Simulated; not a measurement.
# Gaps and decay in MgBr2/SnS2 stacks, part 4 of 5

How do the layer thicknesses change the gap of MgBr2/SnS2? The crystals are MgBr2 1T layers and SnS2 1T layers, on a common net of side 3.755 Å (-2.0 % and +2.0 % against typed lattice constants near PBE's). Layer spacings come from each crystal relaxed along the normal on that net, and the joins take the mean spacing. The stacks are then relaxed. The first steps treat the bulk crystals alone.

PBE+D3(BJ) DFT, plane waves, PAW files (the session's first sound run).

So far, gap on path (eV): step 3 (the bulk crystal and its band edges, strain -0.0196, crystal MgBr2 1T layers) 4.55; step 5 (the bulk crystal and its band edges, strain 0.0204, crystal SnS2 1T layers) 0.958; step 7 (band edges of the superlattice, atomic layers of each crystal 3×6) 1.33.

## 9. Relaxing the interfaces, stack MgBr2 12 / SnS2 12, atomic layers of each crystal 12×12

This step: PBE+D3(BJ) DFT, plane waves, PAW files.

System of this step: MgBr2 (12) / SnS2 (12). The cell holds 24 atoms: 8 Br, 4 Mg, 8 S and 4 Sn. Cell: a = 3.755 Å, b = 3.755 Å, c = 48.057 Å, α = 90.0°, β = 90.0°, γ = 120.0°. Regions: 0: MgBr2, 12 atoms (8 Br and 4 Mg); 1: SnS2, 12 atoms (8 S and 4 Sn). The structure's axis is c.

The stack is relaxed at a fixed cell, since the spacings at the joins were only estimated. The total length stays as laid.

input.yaml

```yaml
crystal:
  lattice:
    - [3.755, 0.0, 0.0]
    - [-1.8775, 3.2519253912, 0.0]
    - [0.0, 0.0, 48.0565748512]
  atoms:
    - { symbol: Br, position: [0.3333333333, 0.6666666667, 0.0] }
    - { symbol: Mg, position: [0.0, 0.0, 0.0319319956] }
    - { symbol: Br, position: [0.6666666667, 0.3333333333, 0.0638639912] }
    - { symbol: Br, position: [0.3333333333, 0.6666666667, 0.1319411805] }
    - { symbol: Mg, position: [0.0, 0.0, 0.1638731761] }
    - { symbol: Br, position: [0.6666666667, 0.3333333333, 0.1958051717] }
    - { symbol: Br, position: [0.3333333333, 0.6666666667, 0.263882361] }
    - { symbol: Mg, position: [0.0, 0.0, 0.2958143566] }
    - { symbol: Br, position: [0.6666666667, 0.3333333333, 0.3277463522] }
    - { symbol: Br, position: [0.3333333333, 0.6666666667, 0.3958235414] }
    - { symbol: Mg, position: [0.0, 0.0, 0.427755537] }
    - { symbol: Br, position: [0.6666666667, 0.3333333333, 0.4596875326] }
    - { symbol: S, position: [0.3333333333, 0.6666666667, 0.5226308203] }
    - { symbol: Sn, position: [0.0, 0.0, 0.552755537] }
    - { symbol: S, position: [0.6666666667, 0.3333333333, 0.5828802537] }
    - { symbol: S, position: [0.3333333333, 0.6666666667, 0.6406896399] }
    - { symbol: Sn, position: [0.0, 0.0, 0.6708143566] }
    - { symbol: S, position: [0.6666666667, 0.3333333333, 0.7009390732] }
    - { symbol: S, position: [0.3333333333, 0.6666666667, 0.7587484594] }
    - { symbol: Sn, position: [0.0, 0.0, 0.7888731761] }
    - { symbol: S, position: [0.6666666667, 0.3333333333, 0.8189978928] }
    - { symbol: S, position: [0.3333333333, 0.6666666667, 0.8768072789] }
    - { symbol: Sn, position: [0.0, 0.0, 0.9069319956] }
    - { symbol: S, position: [0.6666666667, 0.3333333333, 0.9370567123] }
kpoints:
  mp_grid: { grid: [8, 8, 2] }
scf:
  occupations: { method: fixed }
  max_iter: 120
hamiltonian:
  xc: pbe
  dispersion: d3bj
output:
  eigenvalues: false
  forces: true
relax:
  f_tol: 0.02
  max_steps: 40
```

Run with:

```sh
dft run input.yaml --threads 4 --pin off --max-ram 10240MiB --backend cpu --events-out ev --progress --plain --runs-dir out
```

Numbers of over 12 decimals in the logs are rounded to 6 here.

The log of the run:

```text
[...]
Crystal: 24 atoms, lattice volume = 586.818 Å³
Basis set: ecut = 420 eV, 11537 PW (Γ), exchange–correlation on 54×54×648 points (8 copies of the dense FFT grid, shifted against one another)
Bands: 124, of which v1, the nominal top of the filled ones, is band 100 counted from 1 (99 counted from 0)
Symmetry: 12 space group operations
[...]
k-points: 20 of 128
[...]
SCF iter   1: F=—  HF=-61303.131545 eV  |F-HF|=—  |Δ(HF+E_count)|=         —  Δρ=9.49e-4  dr2=6.08e-2  ethr=1.77e-3  ⟨swp⟩=5.2  Hψ=8437  notcnv=0  defer=423
[...]
SCF iter   7: F=-61303.115964 eV  HF=-61303.115964 eV  |F-HF|=5.76e-8  |Δ(HF+E_count)|=   5.07e-6  Δρ=1.39e-5  dr2=2.77e-6  ethr=5.00e-9  ⟨swp⟩=3.5  Hψ=8864  notcnv=0
SCF 1 converged in 7 iterations: F = -61303.115964 eV  dr2 = 2.77e-6
[...]
relax step   1: F+E_penalty+E_count = -61303.11596392 eV  Δ(F+E_penalty+E_count) = +0.000e0 eV  max|allowed force component| = 3.662e-2 eV/Å  Δτ_max = 0.0000 Å  (7 SCF iters, dr2 threshold 1.00e-5 eV, accepted)
[...]
SCF iter   9: F=-61303.104798 eV  HF=-61303.104798 eV  |F-HF|=6.95e-9  |Δ(HF+E_count)|=   3.07e-8  Δρ=1.62e-6  dr2=2.94e-8  ethr=5.00e-11  ⟨swp⟩=5.0  Hψ=8876  notcnv=0
SCF 2 converged in 9 iterations: F = -61303.104798 eV  dr2 = 2.94e-8
relax step   2: F+E_penalty+E_count = -61303.10479760 eV  Δ(F+E_penalty+E_count) = +1.117e-2 eV  max|allowed force component| = 7.784e-2 eV/Å  Δτ_max = 0.1106 Å  (9 SCF iters, rejected (line search))
SCF iter   1: F=—  HF=-61303.134572 eV  |F-HF|=—  |Δ(HF+E_count)|=         —  Δρ=4.71e-3  dr2=1.22e-1  ethr=6.47e-4  ⟨swp⟩=4.8  Hψ=4892  notcnv=0  defer=424
[...]
SCF iter   9: F=-61303.116556 eV  HF=-61303.116556 eV  |F-HF|=1.67e-9  |Δ(HF+E_count)|=   6.43e-8  Δρ=1.10e-6  dr2=1.48e-8  ethr=5.00e-11  ⟨swp⟩=5.0  Hψ=8578  notcnv=0
SCF 3 converged in 9 iterations: F = -61303.116556 eV  dr2 = 1.48e-8
relax step   3: F+E_penalty+E_count = -61303.11655633 eV  Δ(F+E_penalty+E_count) = -5.924e-4 eV  max|allowed force component| = 1.934e-2 eV/Å  Δτ_max = 0.0453 Å  (9 SCF iters, accepted)
SCF iter   1: F=—  HF=-61303.122196 eV  |F-HF|=—  |Δ(HF+E_count)|=         —  Δρ=2.35e-3  dr2=3.23e-2  ethr=1.47e-4  ⟨swp⟩=4.7  Hψ=4833  notcnv=0  defer=438
[...]
SCF iter   8: F=-61303.117322 eV  HF=-61303.117322 eV  |F-HF|=2.80e-8  |Δ(HF+E_count)|=   8.72e-8  Δρ=1.77e-6  dr2=5.28e-8  ethr=5.00e-11  ⟨swp⟩=5.0  Hψ=8948  notcnv=0
SCF 4 converged in 8 iterations: F = -61303.117322 eV  dr2 = 5.28e-8
relax step   4: F+E_penalty+E_count = -61303.11732178 eV  Δ(F+E_penalty+E_count) = -7.655e-4 eV  max|allowed force component| = 1.654e-2 eV/Å  Δτ_max = 0.0396 Å  (8 SCF iters, accepted)
SCF converged after 8 iterations
Free energy (F): -61303.117322 eV
[...]
Internal energy: -61303.117322 eV  (E = F + TS)
E sigma→0 (E₀):  -61303.117322 eV
Fermi energy:    5.066468 eV
[...]
--- Forces (eV/Å), atoms counted from 1 ---
  atom   1  Br     0.00000000    -0.00000000    -0.00658987
  atom   2  Mg    -0.00000000     0.00000000     0.00068501
  atom   3  Br    -0.00000000     0.00000000    -0.00292541
  atom   4  Br     0.00000000    -0.00000000     0.00017474
  atom   5  Mg    -0.00000000    -0.00000000    -0.00016317
  atom   6  Br    -0.00000000     0.00000000     0.00919739
  atom   7  Br     0.00000000    -0.00000000    -0.00919739
  atom   8  Mg     0.00000000     0.00000000     0.00016317
  atom   9  Br    -0.00000000     0.00000000    -0.00017474
  atom  10  Br     0.00000000    -0.00000000     0.00292541
  atom  11  Mg     0.00000000    -0.00000000    -0.00068501
  atom  12  Br     0.00000000     0.00000000     0.00658987
  atom  13  S      0.00000000    -0.00000000     0.00342737
  atom  14  Sn     0.00000000     0.00000000    -0.00459295
  atom  15  S      0.00000000     0.00000000    -0.01144081
  atom  16  S     -0.00000000    -0.00000000    -0.00123901
  atom  17  Sn    -0.00000000     0.00000000     0.00176189
  atom  18  S      0.00000000     0.00000000     0.01653591
  atom  19  S      0.00000000    -0.00000000    -0.01653591
  atom  20  Sn     0.00000000     0.00000000    -0.00176189
  atom  21  S      0.00000000     0.00000000     0.00123901
  atom  22  S      0.00000000    -0.00000000     0.01144081
  atom  23  Sn    -0.00000000    -0.00000000     0.00459295
  atom  24  S      0.00000000     0.00000000    -0.00342737
  max |Σ_I F_I| component: 1.88e-17 eV/Å
--- Relaxed structure (4 steps of the walk, 3 accepted, 0 SCFs on fresh bases) ---
  F+E_penalty+E_count = -61303.11732178 eV   max|allowed force component| = 1.654e-2 eV/Å
  atoms:
    - { symbol: Br, position: [0.333333, 0.666667, 0.000715831] }
    - { symbol: Mg, position: [3.134666384662707e-19, 0, 0.032594] }
    - { symbol: Br, position: [0.666667, 0.333333, 0.064507] }
    - { symbol: Br, position: [0.333333, 0.666667, 0.131992] }
    - { symbol: Mg, position: [0, 0, 0.163896] }
    - { symbol: Br, position: [0.666667, 0.333333, 0.195798] }
    - { symbol: Br, position: [0.333333, 0.666667, 0.263889] }
    - { symbol: Mg, position: [0, 0, 0.295792] }
    - { symbol: Br, position: [0.666667, 0.333333, 0.327696] }
    - { symbol: Br, position: [0.333333, 0.666667, 0.395180] }
    - { symbol: Mg, position: [-3.1346663846627e-19, 0, 0.427094] }
    - { symbol: Br, position: [0.666667, 0.333333, 0.458972] }
    - { symbol: S, position: [0.333333, 0.666667, 0.523468] }
    - { symbol: Sn, position: [4.0342793454546645e-19, 0, 0.553607] }
    - { symbol: S, position: [0.666667, 0.333333, 0.583740] }
    - { symbol: S, position: [0.333333, 0.666667, 0.640611] }
    - { symbol: Sn, position: [0, 0, 0.670712] }
    - { symbol: S, position: [0.666667, 0.333333, 0.700807] }
    - { symbol: S, position: [0.333333, 0.666667, 0.758880] }
    - { symbol: Sn, position: [0, 0, 0.788976] }
    - { symbol: S, position: [0.666667, 0.333333, 0.819077] }
    - { symbol: S, position: [0.333333, 0.666667, 0.875948] }
    - { symbol: Sn, position: [-4.0342793454546707e-19, 0, 0.906080] }
    - { symbol: S, position: [0.666667, 0.333333, 0.936219] }
[...]
```

Run time: 55 s. Hardware: 4 threads of Intel Xeon Platinum 8488C (Sapphire Rapids), shared host; peak memory 2.4 GiB; 3.6 min of CPU time.

The steps of the relaxation:

| step | energy less that of the first step (eV) | largest force component (eV/Å) |
| --- | --- | --- |
| 1 | 0.0000 | 0.0366 |
| 2 | 0.0112 | 0.0778 |
| 3 | -0.0006 | 0.0193 |
| 4 | -0.0014 | 0.0165 |

Relaxation step 2 was tried and not accepted.

The run keeps the 12 symmetry operations that it works with, so distortions that break them were not tested.

The atoms that moved most (Å):

| atom | dx | dy | dz | length |
| --- | --- | --- | --- | --- |
| S15 | 0.000 | 0.000 | 0.041 | 0.041 |
| S22 | 0.000 | 0.000 | -0.041 | 0.041 |
| Sn14 | 0.000 | 0.000 | 0.041 | 0.041 |
| Sn23 | 0.000 | 0.000 | -0.041 | 0.041 |
| S13 | 0.000 | 0.000 | 0.040 | 0.040 |
| S24 | 0.000 | 0.000 | -0.040 | 0.040 |
| Br1 | 0.000 | 0.000 | 0.034 | 0.034 |
| Br12 | 0.000 | 0.000 | -0.034 | 0.034 |

The relaxed structure:

```cif
data_structure
_symmetry_space_group_name_H-M 'P 1'
_symmetry_Int_Tables_number 1
_cell_length_a 3.7550
_cell_length_b 3.7550
_cell_length_c 48.0566
_cell_angle_alpha 90.000
_cell_angle_beta 90.000
_cell_angle_gamma 120.000
_cell_volume 586.82
loop_
_atom_site_label
_atom_site_type_symbol
_atom_site_fract_x
_atom_site_fract_y
_atom_site_fract_z
_atom_site_occupancy
Br1 Br 0.33333 0.66667 0.00072 1
Mg2 Mg 0.00000 0.00000 0.03259 1
Br3 Br 0.66667 0.33333 0.06451 1
Br4 Br 0.33333 0.66667 0.13199 1
Mg5 Mg 0.00000 0.00000 0.16390 1
Br6 Br 0.66667 0.33333 0.19580 1
Br7 Br 0.33333 0.66667 0.26389 1
Mg8 Mg 0.00000 0.00000 0.29579 1
Br9 Br 0.66667 0.33333 0.32770 1
Br10 Br 0.33333 0.66667 0.39518 1
Mg11 Mg 0.00000 0.00000 0.42709 1
Br12 Br 0.66667 0.33333 0.45897 1
S13 S 0.33333 0.66667 0.52347 1
Sn14 Sn 0.00000 0.00000 0.55361 1
S15 S 0.66667 0.33333 0.58374 1
S16 S 0.33333 0.66667 0.64061 1
Sn17 Sn 0.00000 0.00000 0.67071 1
S18 S 0.66667 0.33333 0.70081 1
S19 S 0.33333 0.66667 0.75888 1
Sn20 Sn 0.00000 0.00000 0.78898 1
S21 S 0.66667 0.33333 0.81908 1
S22 S 0.33333 0.66667 0.87595 1
Sn23 Sn 0.00000 0.00000 0.90608 1
S24 S 0.66667 0.33333 0.93622 1
```

This step gave:

* free energy: -61303.1173 eV
* Fermi energy: 5.066 eV

The largest force component on a free atom ends at 0.017 eV/Å.

## 10. Band edges of the superlattice, atomic layers of each crystal 12×12

This step: PBE DFT, plane waves, PAW files.

Another period, with its own band edges.

input.yaml

```yaml
crystal:
  lattice:
    - [3.755, 0.0, 0.0]
    - [-1.8775, 3.2519253912, 0.0]
    - [0.0, 0.0, 48.0565748512]
  atoms:
    - { symbol: Br, position: [0.3333333333, 0.6666666667, 0.0007158311] }
    - { symbol: Mg, position: [0.0, 0.0, 0.0325938455] }
    - { symbol: Br, position: [0.6666666667, 0.3333333333, 0.0645071664] }
    - { symbol: Br, position: [0.3333333333, 0.6666666667, 0.1319919646] }
    - { symbol: Mg, position: [0.0, 0.0, 0.1638958713] }
    - { symbol: Br, position: [0.6666666667, 0.3333333333, 0.1957982228] }
    - { symbol: Br, position: [0.3333333333, 0.6666666667, 0.2638893099] }
    - { symbol: Mg, position: [0.0, 0.0, 0.2957916613] }
    - { symbol: Br, position: [0.6666666667, 0.3333333333, 0.3276955681] }
    - { symbol: Br, position: [0.3333333333, 0.6666666667, 0.3951803663] }
    - { symbol: Mg, position: [0.0, 0.0, 0.4270936872] }
    - { symbol: Br, position: [0.6666666667, 0.3333333333, 0.4589717016] }
    - { symbol: S, position: [0.3333333333, 0.6666666667, 0.5234682288] }
    - { symbol: Sn, position: [0.0, 0.0, 0.5536073301] }
    - { symbol: S, position: [0.6666666667, 0.3333333333, 0.5837398064] }
    - { symbol: S, position: [0.3333333333, 0.6666666667, 0.6406106898] }
    - { symbol: Sn, position: [0.0, 0.0, 0.6707117537] }
    - { symbol: S, position: [0.6666666667, 0.3333333333, 0.7008074403] }
    - { symbol: S, position: [0.3333333333, 0.6666666667, 0.7588800923] }
    - { symbol: Sn, position: [0.0, 0.0, 0.7889757789] }
    - { symbol: S, position: [0.6666666667, 0.3333333333, 0.8190768428] }
    - { symbol: S, position: [0.3333333333, 0.6666666667, 0.8759477262] }
    - { symbol: Sn, position: [0.0, 0.0, 0.9060802025] }
    - { symbol: S, position: [0.6666666667, 0.3333333333, 0.9362193039] }
kpoints:
  mp_grid: { grid: [8, 8, 2] }
  band_path: { path: [VBM, CBM], npoints: 24 }
scf:
  occupations: { method: fixed }
  max_iter: 120
hamiltonian:
  xc: pbe
output:
  eigenvalues: true
  write_potential: true
  write_density: true
  volumetric_format: npy
```

The log of the run:

```text
[...]
Crystal: 24 atoms, lattice volume = 586.818 Å³
Basis set: ecut = 420 eV, 11537 PW (Γ)
Bands: 124, of which v1, the nominal top of the filled ones, is band 100 counted from 1 (99 counted from 0)
Symmetry: 12 space group operations
[...]
k-points: 20 of 128
[...]
SCF iter   1: F=—  HF=-61296.074724 eV  |F-HF|=—  |Δ(HF+E_count)|=         —  Δρ=9.72e-4  dr2=6.58e-2  ethr=1.77e-3  ⟨swp⟩=5.0  Hψ=8654  notcnv=0  defer=414
[...]
SCF iter   9: F=-61296.055313 eV  HF=-61296.055313 eV  |F-HF|=5.54e-9  |Δ(HF+E_count)|=   2.14e-7  Δρ=1.52e-6  dr2=2.60e-8  ethr=5.00e-11  ⟨swp⟩=14.4  Hψ=13944  notcnv=0
SCF 1 converged in 9 iterations: F = -61296.055313 eV  dr2 = 2.60e-8
[...]
SCF converged after 9 iterations
Free energy (F): -61296.055313 eV
[...]
Internal energy: -61296.055313 eV  (E = F + TS)
E sigma→0 (E₀):  -61296.055313 eV
Fermi energy:    5.066422 eV
[...]
--- Band table (eV; the first three rows and the last of 20) ---
  k-point 0: bands = [... 96 lower, 4.5030, 4.5030, 4.5639, 5.0348, 6.4709, 6.8317, 7.2268, 7.4900, ... 20 higher]
  k-point 1: bands = [... 96 lower, 4.5030, 4.5030, 4.5719, 5.0336, 6.4711, 6.8314, 7.2270, 7.4899, ... 20 higher]
  k-point 2: bands = [... 96 lower, 4.6026, 4.6520, 4.7487, 5.0664, 7.1884, 7.2696, 7.3761, 7.4724, ... 20 higher]
  k-point 19: bands = [... 96 lower, 4.3353, 4.4599, 4.6305, 4.7241, 6.8762, 7.1020, 7.4030, 7.6192, ... 20 higher]
```

The job ended after 3.8 min (4 threads; peak memory 2.4 GiB; 15 min of CPU time).

Numbers from this step:

* free energy: -61296.0553 eV
* gap on the k-mesh: 1.200 eV
* gap on path: 1.171 eV, by band count; negative where bands overlap
* edge places on path: 0, 0.6819 1/A along the path

The electronic bands at the labelled points (eV, zero at the Fermi level (highest filled level under fixed occupations); v1 is the highest filled band, c1 the lowest empty one):

| point | v4 | v3 | v2 | v1 | c1 | c2 | c3 | c4 |
| --- | --- | --- | --- | --- | --- | --- | --- | --- |
| VBM | -0.60 | -0.53 | -0.28 | 0.01 | 2.09 | 2.21 | 2.33 | 2.40 |
| halfway | -0.52 | -0.47 | -0.36 | -0.22 | 1.65 | 1.84 | 2.07 | 2.21 |
| CBM | -0.76 | -0.65 | -0.59 | -0.49 | 1.18 | 1.31 | 1.37 | 1.45 |

The searched edges give 1.17 eV, under the 1.20 eV of the mesh, which misses an edge.

For the gap on path, step 7 gave 1.33 eV; this run, with 24 atoms and atomic layers of each crystal 12×12, gives 1.17 eV.

## 11. Minibands and complex bands along the stacking, atomic layers of each crystal 12×12

This step: PBE DFT, plane waves, PAW files; complex bands by layer matching along the plane's normal.

The whole cell is now the period, so open channels are minibands and Im kz is the decay through the stack.

input.yaml, as its differences from that of step 10:

```diff
@@ -32,3 +32,2 @@
   mp_grid: { grid: [8, 8, 2] }
-  band_path: { path: [VBM, CBM], npoints: 24 }
 scf:
@@ -40,4 +39,6 @@
   eigenvalues: true
-  write_potential: true
-  write_density: true
-  volumetric_format: npy
+  transmission:
+    leads: [[0, 0]]
+    kpoints: [[0.0, 0.0], [-0.4479, 0.0]]
+    e_range: [-1.5, 2.67]
+    de: 0.06
```

The log of the run:

```text
[...]
Crystal: 24 atoms, lattice volume = 586.818 Å³
Basis set: ecut = 420 eV, 11537 PW (Γ)
Bands: 124, of which v1, the nominal top of the filled ones, is band 100 counted from 1 (99 counted from 0)
Symmetry: 12 space group operations
[...]
k-points: 20 of 128
[...]
SCF iter   1: F=—  HF=-61296.074724 eV  |F-HF|=—  |Δ(HF+E_count)|=         —  Δρ=9.72e-4  dr2=6.58e-2  ethr=1.77e-3  ⟨swp⟩=5.0  Hψ=8654  notcnv=0  defer=414
[...]
SCF iter   9: F=-61296.055313 eV  HF=-61296.055313 eV  |F-HF|=5.54e-9  |Δ(HF+E_count)|=   2.14e-7  Δρ=1.52e-6  dr2=2.60e-8  ethr=5.00e-11  ⟨swp⟩=14.4  Hψ=13944  notcnv=0
SCF 1 converged in 9 iterations: F = -61296.055313 eV  dr2 = 2.60e-8
[...]
transmission: 74 of 148 steps passed
transmission: 148 of 148 steps passed
SCF converged after 9 iterations
Free energy (F): -61296.055313 eV
[...]
Internal energy: -61296.055313 eV  (E = F + TS)
E sigma→0 (E₀):  -61296.055313 eV
Fermi energy:    5.066422 eV
[...]
--- Band table (eV; the first three rows and the last of 20) ---
  k-point 0: bands = [... 96 lower, 4.5030, 4.5030, 4.5639, 5.0348, 6.4709, 6.8317, 7.2268, 7.4900, ... 20 higher]
  k-point 1: bands = [... 96 lower, 4.5030, 4.5030, 4.5719, 5.0336, 6.4711, 6.8314, 7.2270, 7.4899, ... 20 higher]
  k-point 2: bands = [... 96 lower, 4.6026, 4.6520, 4.7487, 5.0664, 7.1884, 7.2696, 7.3761, 7.4724, ... 20 higher]
  k-point 19: bands = [... 96 lower, 4.3353, 4.4599, 4.6305, 4.7241, 6.8762, 7.1020, 7.4030, 7.6192, ... 20 higher]
--- Transmission ---
  basis      : 109 plane waves across, 74 finite elements along
  points     : 2, as listed
[...]
channels       : 0.000000e0 a spin
[...]
slowest decay  : 0.1902 /Å at (0.0000, 0.0000)
```

It took 46 s on 4 threads; peak memory 2.4 GiB.

This step gave:

* decay constant at the filling level, zone centre: 0.1902 Å⁻¹
* decay constant at the filling level, slowest listed point: 0.1902 Å⁻¹

Lower lead, k parallel (0, 0); values up to 0.375 1/Å, a degenerate pair printed once or twice; energies at which all values exceed this have no row. The Im kz of the slowest decaying states by energy, zero at the highest filled level on the SCF mesh:

| energy (eV) | decay 1 (Å⁻¹) | decay 2 (Å⁻¹) |
| --- | --- | --- |
| -1.50 | - | - |
| -1.38 | - | - |
| -1.20 | 0.213 | - |
| -1.08 | 0.161 | - |
| -0.90 | 0.0309 | 0.0373 |
| -0.78 | 0.0635 | 0.209 |
| -0.66 | 0.0735 | 0.200 |
| -0.48 | 0.0477 | - |
| -0.36 | 0.0961 | - |
| -0.24 | 0.110 | - |
| -0.06 | 0.0911 | - |
| 0.00 | 0.100 | - |
| 0.06 | 0.127 | - |
| 0.24 | 0.162 | - |
| 0.36 | 0.175 | - |
| 0.48 | 0.184 | - |
| 0.66 | 0.192 | - |
| 0.78 | 0.195 | - |
| 0.90 | 0.194 | - |
| 1.08 | 0.188 | - |
| 1.20 | 0.178 | - |
| 1.38 | 0.128 | - |
| 1.50 | 0.149 | - |
| 1.62 | 0.151 | - |
| 1.80 | 0.127 | - |
| 1.92 | 0.154 | - |
| 2.04 | 0.152 | - |
| 2.22 | 0.143 | - |
| 2.34 | 0.155 | - |
| 2.52 | 0.181 | - |
| 2.64 | 0.207 | - |

Lower lead, k parallel (-0.4479, 0); values up to 0.375 1/Å, a degenerate pair printed once or twice; energies at which all values exceed this have no row. Table of Im kz of the slowest decaying states by energy, zero at the highest filled level on the SCF mesh:

| energy (eV) | decay 1 (Å⁻¹) | decay 2 (Å⁻¹) | decay 3 (Å⁻¹) |
| --- | --- | --- | --- |
| -1.50 | 0.105 | 0.172 | 0.193 |
| -1.38 | 0.136 | 0.163 | 0.188 |
| -1.20 | 0.196 | 0.196 | 0.223 |
| -1.08 | 0.188 | 0.194 | 0.257 |
| -0.90 | 0.182 | 0.183 | 0.223 |
| -0.78 | 0.154 | 0.224 | 0.233 |
| -0.66 | 0.151 | 0.253 | 0.266 |
| -0.48 | 0.239 | 0.265 | 0.279 |
| -0.36 | 0.264 | 0.291 | 0.368 |
| -0.24 | 0.281 | 0.300 | - |
| -0.06 | 0.301 | 0.310 | - |
| 0.00 | 0.306 | 0.312 | - |
| 0.06 | 0.310 | 0.314 | - |
| 0.24 | 0.316 | 0.322 | - |
| 0.36 | 0.316 | 0.326 | - |
| 0.48 | 0.314 | 0.329 | - |
| 0.66 | 0.308 | 0.331 | - |
| 0.78 | 0.300 | 0.330 | - |
| 0.90 | 0.288 | 0.327 | - |
| 1.08 | 0.254 | 0.318 | - |
| 1.20 | 0.198 | 0.306 | - |
| 1.38 | 0.211 | 0.255 | - |
| 1.50 | 0.255 | 0.288 | - |
| 1.62 | 0.288 | 0.311 | - |
| 1.80 | 0.310 | 0.330 | - |
| 1.92 | 0.319 | 0.338 | - |
| 2.04 | 0.326 | 0.344 | - |
| 2.22 | 0.333 | 0.350 | - |
| 2.34 | 0.336 | 0.353 | - |
| 2.52 | 0.339 | 0.354 | - |
| 2.64 | 0.340 | 0.354 | - |

At +0.60 eV, the grid energy nearest the filling level (the middle of the gap on the SCF mesh), the slowest state at the listed wavevectors decays with κ = 0.190 Å⁻¹, its amplitude falling by e over 5.3 Å.

(Continued in part 5 of 5.)

[Logs are printed without paths, hosts, clocks, repeated set-up lines and the standing remarks that a program may print on its own settings, such as how far it seeks lower states.]

[Hosts, paths, dates, database ids (printed as entryN), source tags and the programs' standing remarks are cut or masked in the printed files.]
